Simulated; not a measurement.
## Phonons of Ta2V in the C11b ordering

Question: is the lattice of Ta2V in the C11b ordering stable, and if so, what are its coupling constant and resistivity?

Method: DFT PBE, scalar-relativistic, plane waves, PAW.

The structure was built from a prototype and need not be the compound's stable phase.

### 1. Set-up

It takes space group I4/mmm (No. 139, tetragonal). The conventional cell has a = 3.219 Å, b = 3.219 Å, c = 9.657 Å, α = 90.00°, β = 90.00°, γ = 90.00°. Nearest to V lie 8 Ta at 2.79 Å. Nearest to Ta lie 4 V at 2.79 Å and 4 Ta at 2.79 Å. Farther neighbours are not listed.

### 2. Rough relaxation

The start is far from rest, so a relaxation with loose thresholds does the first part.

Contents of input.yaml:

```yaml
crystal:
  lattice:
    - [3.21908, 0.0, 0.0]
    - [0.0, 3.21908, 0.0]
    - [1.60954, 1.60954, 4.82862]
  atoms:
    - { symbol: V, position: [0.0, 0.0, 0.0] }
    - { symbol: Ta, position: [0.66666667, 0.66666667, 0.66666667] }
    - { symbol: Ta, position: [0.33333333, 0.33333333, 0.33333333] }
kpoints:
  mp_grid: { grid: [6, 6, 6] }
hamiltonian:
  xc: pbe
scf:
  occupations: { method: gaussian, width: 0.1 }
output:
  forces: true
  stress: true
  eigenvalues: true
relax:
  adjacent_minimum: "off"
  f_tol: 0.05
  max_steps: 80
  cell: { stress_tol: 0.5 }
```

Command:

```bash
$ dft run input.yaml --threads 4 --pin off --max-ram 8192MiB --backend cpu --events-out ev --progress --plain --runs-dir out
```

Numbers of over 12 decimals in the logs are rounded to 6 here.

Log:

```text
The last accepted step is kept in <dir> (removed where the run ends without a failure and the disk answers)
Engine: dft, x86_64-unknown-linux-gnu
Pseudopotentials: kind: paw
Pseudopotential: V, paw, valence charge 13, recommended cutoff 420 eV (normal), V.paw
Pseudopotential: Ta, paw, valence charge 13, recommended cutoff 420 eV (normal), Ta.paw
Functional definition: PBE
  parameter kappa = 0.804
  parameter beta = 0.066725
  exchange = pbe_x(kappa = kappa, mu = beta*pi^2/3)
  correlation = pbe_c(beta = beta)
Crystal: 3 atoms, lattice volume = 50.036 Å³
Basis set: ecut = 420 eV, 965 PW (Γ), exchange–correlation on 48×48×72 points (8 copies of the dense FFT grid, shifted against one another)
Bands: 24, of which v1, the nominal top of the filled ones, is band 20 counted from 1 (19 counted from 0)
Symmetry: 16 space group operations
Space group: I4/mmm (ITA 139), of the structure as read, at distance tolerance 3.7e-5 Å
k-points: 30 of 216
Non-local potential: V, projectors of the file, l = 0: 3, l = 1: 2, l = 2: 3, l = 3: 1
Non-local potential: Ta, projectors of the file, l = 0: 3, l = 1: 2, l = 2: 2, l = 3: 1
PAW form: soft (Blöchl's): semilocal exchange-correlation on the pseudo side does not see the compensation charge
PAW one-centre angular grid: V, 590 points (default); XC on 64 Gauss nodes
PAW one-centre angular grid: Ta, 590 points (default); XC on 64 Gauss nodes
Initial density: superposition of atomic densities (neutral atoms: chi_scale 0, normalization atom), corrected by the library's trained network
Initial wavefunctions: pseudopotential atomic-orbital guess
Functional: x = pbe(κ = 0.804, μ = 0.219515), c = pbe(β = 0.066725)
SCF iter   1: F=—  HF=-22776.750056 eV  |F-HF|=—  |Δ(HF+E_count)|=         —  Δρ=1.47e-2  dr2=1.82e-1  ethr=1.77e-3  ⟨swp⟩=4.4  Hψ=2920  notcnv=0
preconditioner: auto → Kerker (q_TF=auto, 2.617 Å⁻¹)  [metal: Δε(μ)=0.006 eV  Ē_g=3.664 eV  σ=0.100 eV  W_gap=0.03  n_scr=12 (ndim 8)  ℏωp=20.3 eV  f_vac=0.000  D(μ)=7.22/eV (n_scr^D=118)]
SCF iter   2: F=—  HF=-22776.740883 eV  |F-HF|=—  |Δ(HF+E_count)|=   9.17e-3  Δρ=6.00e-3  dr2=3.32e-2  ethr=4.67e-4  ⟨swp⟩=1.7  Hψ=993  notcnv=0
SCF iter   3: F=—  HF=-22776.738763 eV  |F-HF|=—  |Δ(HF+E_count)|=   2.12e-3  Δρ=6.45e-4  dr2=2.25e-4  ethr=8.52e-5  ⟨swp⟩=1.9  Hψ=768  notcnv=0
SCF iter   4: F=—  HF=-22776.738758 eV  |F-HF|=—  |Δ(HF+E_count)|=   5.42e-6  Δρ=1.84e-4  dr2=1.63e-5  ethr=5.78e-7  ⟨swp⟩=2.0  Hψ=811  notcnv=0
SCF iter   5: F=—  HF=-22776.738759 eV  |F-HF|=—  |Δ(HF+E_count)|=   1.40e-6  Δρ=3.78e-5  dr2=8.48e-7  ethr=4.19e-8  ⟨swp⟩=2.1  Hψ=821  notcnv=0  defer=2
SCF iter   6: F=-22776.738759 eV  HF=-22776.738759 eV  |F-HF|=2.33e-8  |Δ(HF+E_count)|=   6.38e-8  Δρ=8.56e-6  dr2=3.32e-8  ethr=2.56e-10  ⟨swp⟩=6.1  Hψ=2874  notcnv=0
SCF 1 converged in 6 iterations: F = -22776.738759 eV  dr2 = 3.32e-8
  greatest PAW one-centre occupation: 1.000 electrons in one spin orbital (limit 2), on the V atom at site 0 (counted from 0), in its partial waves of l = 0
relax step   1: F+E_penalty+E_count = -22776.73875909 eV  Δ(F+E_penalty+E_count) = +0.000e0 eV  max|allowed force component| = 1.095e0 eV/Å  Δτ_max = 0.0000 Å  P = +1.612 GPa  Ω = 50.036 Å³  (6 SCF iters, dr2 threshold 1.00e-7 eV, accepted)
Crystal: 3 atoms, lattice volume = 51.343 Å³
Basis set: ecut = 420 eV, 989 PW (Γ), exchange–correlation on 48×48×72 points (8 copies of the dense FFT grid, shifted against one another)
Initial density: handed on by an earlier stage of this run
Initial wavefunctions: those handed on with the density
SCF iter   1: F=—  HF=-22777.080961 eV  |F-HF|=—  |Δ(HF+E_count)|=         —  Δρ=6.54e-2  dr2=5.02e0  ethr=3.10e-3  ⟨swp⟩=7.8  Hψ=3251  notcnv=0
preconditioner: auto → Kerker (q_TF=auto, 2.606 Å⁻¹)  [metal: Δε(μ)=0.020 eV  Ē_g=3.600 eV  σ=0.100 eV  W_gap=0.11  n_scr=12 (ndim 8)  ℏωp=20.1 eV  f_vac=0.000  D(μ)=4.94/eV (n_scr^D=62)]
SCF iter   2: F=—  HF=-22776.794952 eV  |F-HF|=—  |Δ(HF+E_count)|=   2.86e-1  Δρ=2.76e-2  dr2=1.13e0  ethr=3.10e-3  ⟨swp⟩=2.1  Hψ=1076  notcnv=0  defer=3
SCF iter   3: F=—  HF=-22776.684565 eV  |F-HF|=—  |Δ(HF+E_count)|=   1.10e-1  Δρ=3.52e-3  dr2=2.06e-2  ethr=2.89e-3  ⟨swp⟩=2.1  Hψ=943  notcnv=0  defer=4
SCF iter   4: F=—  HF=-22776.680894 eV  |F-HF|=—  |Δ(HF+E_count)|=   3.67e-3  Δρ=1.38e-3  dr2=1.07e-3  ethr=5.28e-5  ⟨swp⟩=2.0  Hψ=951  notcnv=0  defer=4
SCF iter   5: F=—  HF=-22776.680725 eV  |F-HF|=—  |Δ(HF+E_count)|=   1.69e-4  Δρ=2.15e-4  dr2=3.30e-5  ethr=2.74e-6  ⟨swp⟩=2.0  Hψ=914  notcnv=0  defer=4
SCF iter   6: F=—  HF=-22776.680717 eV  |F-HF|=—  |Δ(HF+E_count)|=   7.97e-6  Δρ=6.00e-5  dr2=1.06e-6  ethr=8.47e-8  ⟨swp⟩=2.1  Hψ=856  notcnv=0  defer=3
SCF iter   7: F=-22776.680717 eV  HF=-22776.680717 eV  |F-HF|=6.96e-8  |Δ(HF+E_count)|=   2.47e-7  Δρ=1.30e-5  dr2=1.01e-7  ethr=7.69e-10  ⟨swp⟩=6.6  Hψ=3007  notcnv=0
SCF 2 converged in 7 iterations: F = -22776.680717 eV  dr2 = 1.01e-7
relax step   2: F+E_penalty+E_count = -22776.68071679 eV  Δ(F+E_penalty+E_count) = +5.804e-2 eV  max|allowed force component| = 1.397e0 eV/Å  Δτ_max = 0.1600 Å  P = -2.669 GPa  Ω = 51.343 Å³  energy of the carried Pulay correction = -5.152e-4 eV  (7 SCF iters, dr2 threshold 3.00e-7 eV, rejected (line search))
Crystal: 3 atoms, lattice volume = 50.505 Å³
Basis set: ecut = 420 eV, 973 PW (Γ), exchange–correlation on 48×48×72 points (8 copies of the dense FFT grid, shifted against one another)
SCF iter   1: F=—  HF=-22776.945571 eV  |F-HF|=—  |Δ(HF+E_count)|=         —  Δρ=3.51e-2  dr2=1.51e0  ethr=3.10e-3  ⟨swp⟩=7.2  Hψ=3345  notcnv=0
preconditioner: auto → Kerker (q_TF=auto, 2.613 Å⁻¹)  [metal: Δε(μ)=0.020 eV  Ē_g=3.804 eV  σ=0.100 eV  W_gap=0.11  n_scr=12 (ndim 8)  ℏωp=20.2 eV  f_vac=0.000  D(μ)=6.50/eV (n_scr^D=110)]
SCF iter   2: F=—  HF=-22776.855244 eV  |F-HF|=—  |Δ(HF+E_count)|=   9.03e-2  Δρ=1.45e-2  dr2=3.17e-1  ethr=3.10e-3  ⟨swp⟩=2.1  Hψ=1021  notcnv=0  defer=2
SCF iter   3: F=—  HF=-22776.828004 eV  |F-HF|=—  |Δ(HF+E_count)|=   2.72e-2  Δρ=2.36e-3  dr2=2.91e-3  ethr=8.13e-4  ⟨swp⟩=2.2  Hψ=899  notcnv=0  defer=7
SCF iter   4: F=—  HF=-22776.827598 eV  |F-HF|=—  |Δ(HF+E_count)|=   4.06e-4  Δρ=4.60e-4  dr2=2.76e-4  ethr=7.47e-6  ⟨swp⟩=2.0  Hψ=922  notcnv=0  defer=7
SCF iter   5: F=—  HF=-22776.827574 eV  |F-HF|=—  |Δ(HF+E_count)|=   2.47e-5  Δρ=7.35e-5  dr2=2.19e-6  ethr=7.08e-7  ⟨swp⟩=2.1  Hψ=831  notcnv=0  defer=7
SCF iter   6: F=—  HF=-22776.827563 eV  |F-HF|=—  |Δ(HF+E_count)|=   1.05e-5  Δρ=3.76e-5  dr2=8.40e-7  ethr=5.61e-9  ⟨swp⟩=2.4  Hψ=1209  notcnv=0  defer=10
SCF iter   7: F=—  HF=-22776.827563 eV  |F-HF|=—  |Δ(HF+E_count)|=   7.67e-8  Δρ=7.35e-6  dr2=3.35e-8  ethr=2.15e-9  ⟨swp⟩=2.0  Hψ=808  notcnv=0  defer=10
SCF iter   8: F=—  HF=-22776.827563 eV  |F-HF|=—  |Δ(HF+E_count)|=  3.02e-10  Δρ=3.01e-6  dr2=8.03e-9  ethr=7.69e-12  ⟨swp⟩=5.4  Hψ=2464  notcnv=0
SCF iter   9: F=-22776.827563 eV  HF=-22776.827563 eV  |F-HF|=6.18e-11  |Δ(HF+E_count)|=  5.71e-10  Δρ=3.67e-7  dr2=1.01e-10  ethr=7.69e-12  ⟨swp⟩=4.0  Hψ=2109  notcnv=0
SCF 3 converged in 9 iterations: F = -22776.827563 eV  dr2 = 1.01e-10
relax step   3: F+E_penalty+E_count = -22776.82756299 eV  Δ(F+E_penalty+E_count) = -8.880e-2 eV  max|allowed force component| = 2.298e-2 eV/Å  Δτ_max = 0.0756 Å  P = -1.176 GPa  Ω = 50.505 Å³  energy of the carried Pulay correction = -1.863e-4 eV  (9 SCF iters, accepted)
[...]
relax step   4: F+E_penalty+E_count = -22776.82778292 eV  Δ(F+E_penalty+E_count) = -2.199e-4 eV  max|allowed force component| = 6.318e-2 eV/Å  Δτ_max = 0.0070 Å  P = +1.273 GPa  Ω = 49.840 Å³  energy of the carried Pulay correction = +7.857e-5 eV  (6 SCF iters, dr2 threshold 3.00e-7 eV, rejected (line search))
[...]
relax step   5: F+E_penalty+E_count = -22776.82919829 eV  Δ(F+E_penalty+E_count) = -1.635e-3 eV  max|allowed force component| = 9.953e-5 eV/Å  Δτ_max = 0.0022 Å  P = -0.089 GPa  Ω = 50.204 Å³  energy of the carried Pulay correction = -6.666e-5 eV  (7 SCF iters, accepted)
Basis set: ecut = 420 eV, 965 PW (Γ), exchange–correlation on 48×48×80 points (8 copies of the dense FFT grid, shifted against one another)
Initial wavefunctions: pseudopotential atomic-orbital guess (no wavefunctions were taken with the density)
iter 1 solved again at ethr=3.68e-8 eV; its pass at ethr=3.10e-3 eV (dr2=1.43e-5 eV) is discarded
SCF iter   1: F=—  HF=-22776.829302 eV  |F-HF|=—  |Δ(HF+E_count)|=         —  Δρ=1.03e-4  dr2=1.45e-7  ethr=3.68e-8  ⟨swp⟩=4.6  Hψ=5012  notcnv=0
preconditioner: auto → Kerker (q_TF=auto, 2.616 Å⁻¹)  [metal: Δε(μ)=0.001 eV  Ē_g=3.741 eV  σ=0.100 eV  W_gap=0.00  n_scr=12 (ndim 8)  ℏωp=20.3 eV  f_vac=0.000  D(μ)=7.01/eV (n_scr^D=118)]
SCF iter   2: F=—  HF=-22776.829317 eV  |F-HF|=—  |Δ(HF+E_count)|=   1.50e-5  Δρ=5.24e-5  dr2=3.82e-8  ethr=3.72e-10  ⟨swp⟩=1.4  Hψ=810  notcnv=0
iter 3 did not close the SCF: its close was put off for the readings that it lacked (scf_convergence_deferred on its scf_iter line)
SCF iter   3: F=-22776.829320 eV  HF=-22776.829320 eV  |F-HF|=4.00e-11  |Δ(HF+E_count)|=   2.31e-6  Δρ=6.88e-7  dr2=6.81e-11  ethr=9.79e-11  ⟨swp⟩=2.8  Hψ=1180  notcnv=0
iter 4 did not close the SCF: its close was put off for the readings that it lacked (scf_convergence_deferred on its scf_iter line)
SCF iter   4: F=-22776.829320 eV  HF=-22776.829320 eV  |F-HF|=1.46e-11  |Δ(HF+E_count)|=  4.73e-11  Δρ=2.22e-7  dr2=1.00e-11  ethr=1.00e-12  ⟨swp⟩=1.0  Hψ=720  notcnv=0
iter 5 did not close the SCF: its close was put off for the readings that it lacked (scf_convergence_deferred on its scf_iter line)
SCF iter   5: F=-22776.829320 eV  HF=-22776.829320 eV  |F-HF|=7.28e-12  |Δ(HF+E_count)|=  1.82e-11  Δρ=3.11e-8  dr2=3.34e-13  ethr=1.00e-12  ⟨swp⟩=1.0  Hψ=720  notcnv=0
iter 6 did not close the SCF: its close was put off for the readings that it lacked (scf_convergence_deferred on its scf_iter line)
SCF iter   6: F=-22776.829320 eV  HF=-22776.829320 eV  |F-HF|=3.64e-12  |Δ(HF+E_count)|=  3.64e-12  Δρ=7.80e-9  dr2=2.65e-14  ethr=1.00e-12  ⟨swp⟩=1.0  Hψ=720  notcnv=0
SCF iter   7: F=-22776.829320 eV  HF=-22776.829320 eV  |F-HF|=3.64e-12  |Δ(HF+E_count)|=  7.28e-12  Δρ=1.84e-9  dr2=1.37e-15  ethr=1.00e-12  ⟨swp⟩=1.0  Hψ=1560  notcnv=0
SCF 6 converged in 7 iterations: F = -22776.829320 eV  dr2 = 1.37e-15
relax step   6: F+E_penalty+E_count = -22776.82931970 eV  Δ(F+E_penalty+E_count) = -1.214e-4 eV  max|allowed force component| = 8.631e-5 eV/Å  Δτ_max = 0.0000 Å  P = -0.087 GPa  Ω = 50.204 Å³  stress off target by 1.61e-1 GPa  SCF on the basis re-selected at this cell (its energy is not comparable with the rows above)  (7 SCF iters)
basis re-selected at this cell: Δ(F+E_penalty+E_count) = -1.214e-4 eV, ΔP = +0.003 GPa vs the last step (what re-selecting the basis moved, of the pressure what is left beyond the Pulay correction that the steps carried, after the strain that the cell walked since its last selection, with what the two solves' SCF thresholds leave and, on support functions, any second-order correction that the steps lacked; it is no measure of the basis error at this ecutwfc). The dense FFT grid was sized anew with the basis: this SCF ran on 24×24×40 points, the steps before it on 24×24×36, so part of this shift can come from that change (see relax.cell in the input reference). [rest of the remark cut]
SCF converged after 7 iterations
Free energy (F): -22776.829320 eV
Harris-Foulkes:  -22776.829320 eV  (|F-HF|=3.64e-12)
Internal energy: -22776.794292 eV  (E = F + TS)
E sigma→0 (E₀):  -22776.811806 eV
Entropy (-TS):   -0.035028 eV (-11.676 meV/atom)
Fermi energy:    17.808286 eV
--- Per-component energies (eV) ---
  E_band       = -356.706359
  E_kinetic    = 1067.607269
  E_local      = -2068.049441  (includes V_loc(G=0)·N_el)
  E_nonlocal   = -15.867623
  E_hartree    = 828.269915
  E_xc         = -567.092114
  E_vxc        = -573.097747  (∫ρ·V_xc dr)
  E_paw        = -17906.067353  (= ΣΔE_a)
  E_vpaw       = -423.839205  (= ΣTr[D̂ρ^β])
  E_aug_tail   = 0.000560  (compensation charges beyond the density's cutoff)
  E_ewald      = -4115.595505
  E_smearing   = -0.035028  (= −TS)
  E_closure    = 0.000000  (closes the sum)
  Σ components = -22776.829320   (vs F -22776.829320, Δ=0.00e0)
--- Forces (eV/Å), atoms counted from 1 ---
  atom   1  V     -0.00000000     0.00000000     0.00000000
  atom   2  Ta     0.00000000     0.00000000    -0.00008631
  atom   3  Ta     0.00000000     0.00000000     0.00008631
  max |Σ_I F_I| component: 1.36e-20 eV/Å
--- Stress (GPa, compression-positive) ---
       -0.160667       0.000000       0.000000
        0.000000      -0.160667       0.000000
        0.000000       0.000000       0.061422
  P = ⅓ Tr σ = -0.0866 GPa (-0.866 kbar)
--- Band table (eV; the first three rows and the last of 30) ---
  k-point 0: bands = [... 16 lower, 15.6888, 18.3281, 18.3281, 18.4388, 19.9636, 19.9636, 20.5618, 20.5618]
  k-point 1: bands = [... 16 lower, 16.4605, 18.3171, 18.3171, 18.5149, 19.3088, 19.3088, 20.5421, 20.9326]
  k-point 2: bands = [... 16 lower, 17.5149, 18.3170, 18.3170, 18.7002, 18.7313, 18.7313, 19.7488, 20.6793]
  k-point 29: bands = [... 16 lower, 16.5350, 16.8914, 17.0147, 18.2850, 19.0649, 20.2488, 20.2502, 21.5512]
--- Relaxed structure (5 steps of the walk, 3 accepted, 1 SCFs on fresh bases) ---
  F+E_penalty+E_count = -22776.82931970 eV   max|allowed force component| = 8.631e-5 eV/Å   (the final SCF, on the basis selected at the relaxed cell)
  cell:  # Å, volume = 50.2036 Å³
    - [3.198819, 0, 0.0]
    - [0, 3.198819, 0.0]
    - [1.599410, 1.599410, 4.906310]
  atoms:
    - { symbol: V, position: [0, 0, 0] }
    - { symbol: Ta, position: [0.658605, 0.658605, 0.682790] }
    - { symbol: Ta, position: [0.341395, 0.341395, 0.317210] }
```

Elapsed: 4.6 s, on 4 threads of Intel Xeon Platinum 8488C (Sapphire Rapids), shared host; peak memory 0.44 GiB.

This run has no spin polarisation, although V can carry a moment.

The steps of the relaxation:

```
step  energy less that of the first step (eV)  largest force component (eV/Å)  pressure (GPa)  volume (Å³)
   1                                   0.0000                          1.0950            1.61        50.04
   2                                   0.0580                          1.3967           -2.67        51.34
   3                                  -0.0888                          0.0230           -1.18        50.50
   4                                  -0.0890                          0.0632            1.27        49.84
   5                                  -0.0904                          0.0001           -0.09        50.20
  6*                                  -0.0906                          0.0001           -0.09        50.20
```

Relaxation steps marked * repeat the geometry before them on a plane-wave basis chosen anew for their cell, so energy and pressure can jump there. Relaxation steps 2, 4 were tried and not accepted.

Forces are held to the 16 operations that the run works with; a distortion that breaks them can't arise in this run.

```
conventional cell, symmetrised  before  after  change
                         a (Å)   3.219  3.199  -0.6 %
                         b (Å)   3.219  3.199  -0.6 %
                         c (Å)   9.657  9.813  +1.6 %
              volume (Å³/atom)   16.68  16.73  +0.3 %
```

The atoms that moved most (Å, as changes of fractional coordinates times the final cell):

```
atom     dx     dy      dz  length
 Ta2  0.000  0.000   0.079   0.079
 Ta3  0.000  0.000  -0.079   0.079
```

Final coordinates:

```xyz
3
Lattice="3.1988 0.0000 0.0000 0.0000 3.1988 0.0000 1.5994 1.5994 4.9063" Properties=species:S:1:pos:R:3 pbc="T T T"
V     0.0000    0.0000    0.0000
Ta    3.1988    3.1988    3.3500
Ta    1.5994    1.5994    1.5563
```

This step gave:

* pressure: -0.08664 GPa
* volume per atom: 16.73 Å³
* metallic on mesh: yes
* gap on the k-mesh: 0 eV

The largest force is now 8.6e-5 eV/Å and the largest stress component 0.16 GPa.

### 3. Relaxing cell and atoms

The structure is brought to rest under this functional.

input.yaml, the sections that differ from step 2:

```yaml
crystal:
  lattice:
    - [3.1988193885, 0.0, 0.0]
    - [0.0, 3.1988193885, 0.0]
    - [1.5994096942, 1.5994096942, 4.9063103731]
  atoms:
    - { symbol: V, position: [0.0, 0.0, 0.0] }
    - { symbol: Ta, position: [0.6586048459, 0.6586048459, 0.6827903082] }
    - { symbol: Ta, position: [0.3413951541, 0.3413951541, 0.3172096918] }
kpoints:
  mp_grid: { grid: [10, 10, 10] }
relax:
  adjacent_minimum: "off"
  f_tol: 0.005
  max_steps: 80
  cell: { stress_tol: 0.05 }
# hamiltonian, scf, output: as in step 2
```

Log:

```text
[the first part of the log is left out]
  E_vxc        = -573.127788  (∫ρ·V_xc dr)
  E_paw        = -17906.040359  (= ΣΔE_a)
  E_vpaw       = -423.796574  (= ΣTr[D̂ρ^β])
  E_aug_tail   = 0.000541  (compensation charges beyond the density's cutoff)
  E_ewald      = -4116.961018
  E_smearing   = -0.021590  (= −TS)
  E_closure    = 0.000000  (closes the sum)
  Σ components = -22776.858943   (vs F -22776.858943, Δ=0.00e0)
--- Forces (eV/Å), atoms counted from 1 ---
  atom   1  V      0.00000000    -0.00000000     0.00000000
[...]
P = ⅓ Tr σ = 0.0094 GPa (0.094 kbar)
--- Band table (eV; the first three rows and the last of 102) ---
[...]
--- Relaxed structure (4 steps of the walk, 4 accepted, 1 SCFs on fresh bases) ---
[...]
cell:  # Å, volume = 50.1687 Å³
    - [3.208813, -4.1612272072291655e-19, 1.6350483765939166e-11]
    - [-4.1612272071837646e-19, 3.208813, 1.6350482875101942e-11]
    - [1.604407, 1.604407, 4.872411]
  atoms:
    - { symbol: V, position: [0, 0, 0] }
    - { symbol: Ta, position: [0.658760, 0.658760, 0.682480] }
    - { symbol: Ta, position: [0.341240, 0.341240, 0.317520] }
```

The job ended after 7.5 s (4 threads; peak memory 0.52 GiB).

Step by step:

```
step  energy less that of the first step (eV)  largest force component (eV/Å)  pressure (GPa)  volume (Å³)
   1                                   0.0000                          0.0099           -0.16        50.20
   2                                  -0.0002                          0.0540            0.43        50.07
   3                                  -0.0012                          0.0028           -0.01        50.17
   4                                  -0.0013                          0.0010            0.01        50.17
   5                                  -0.0012                          0.0010            0.01        50.17
```

The log counts 1 steps on a newly chosen plane-wave basis, not all of them marked here; energy and pressure can jump at such steps.

```
conventional cell, symmetrised  before  after  change
                         a (Å)   3.199  3.209  +0.3 %
                         b (Å)   3.199  3.209  +0.3 %
                         c (Å)   9.813  9.745  -0.7 %
              volume (Å³/atom)   16.73  16.72  -0.1 %
```

The relaxed structure:

```xyz
3
Lattice="3.2088 0.0000 0.0000 0.0000 3.2088 0.0000 1.6044 1.6044 4.8724" Properties=species:S:1:pos:R:3 pbc="T T T"
V     0.0000    0.0000    0.0000
Ta    3.2088    3.2088    3.3253
Ta    1.6044    1.6044    1.5471
```

This step gave:

```
pressure        : 0.009404 GPa
volume per atom : 16.72 Å³
```

The largest force is now 9.9e-4 eV/Å and the largest stress component 0.014 GPa.

(Part 1 of 3 ends here.)

[Logs are printed without paths, hosts, clocks, repeated set-up lines and the standing remarks that a program may print on its own settings, such as how far it seeks lower states.]

[Hosts, paths, dates, database ids (printed as entryN), source tags and the programs' standing remarks are cut or masked in the printed files.]
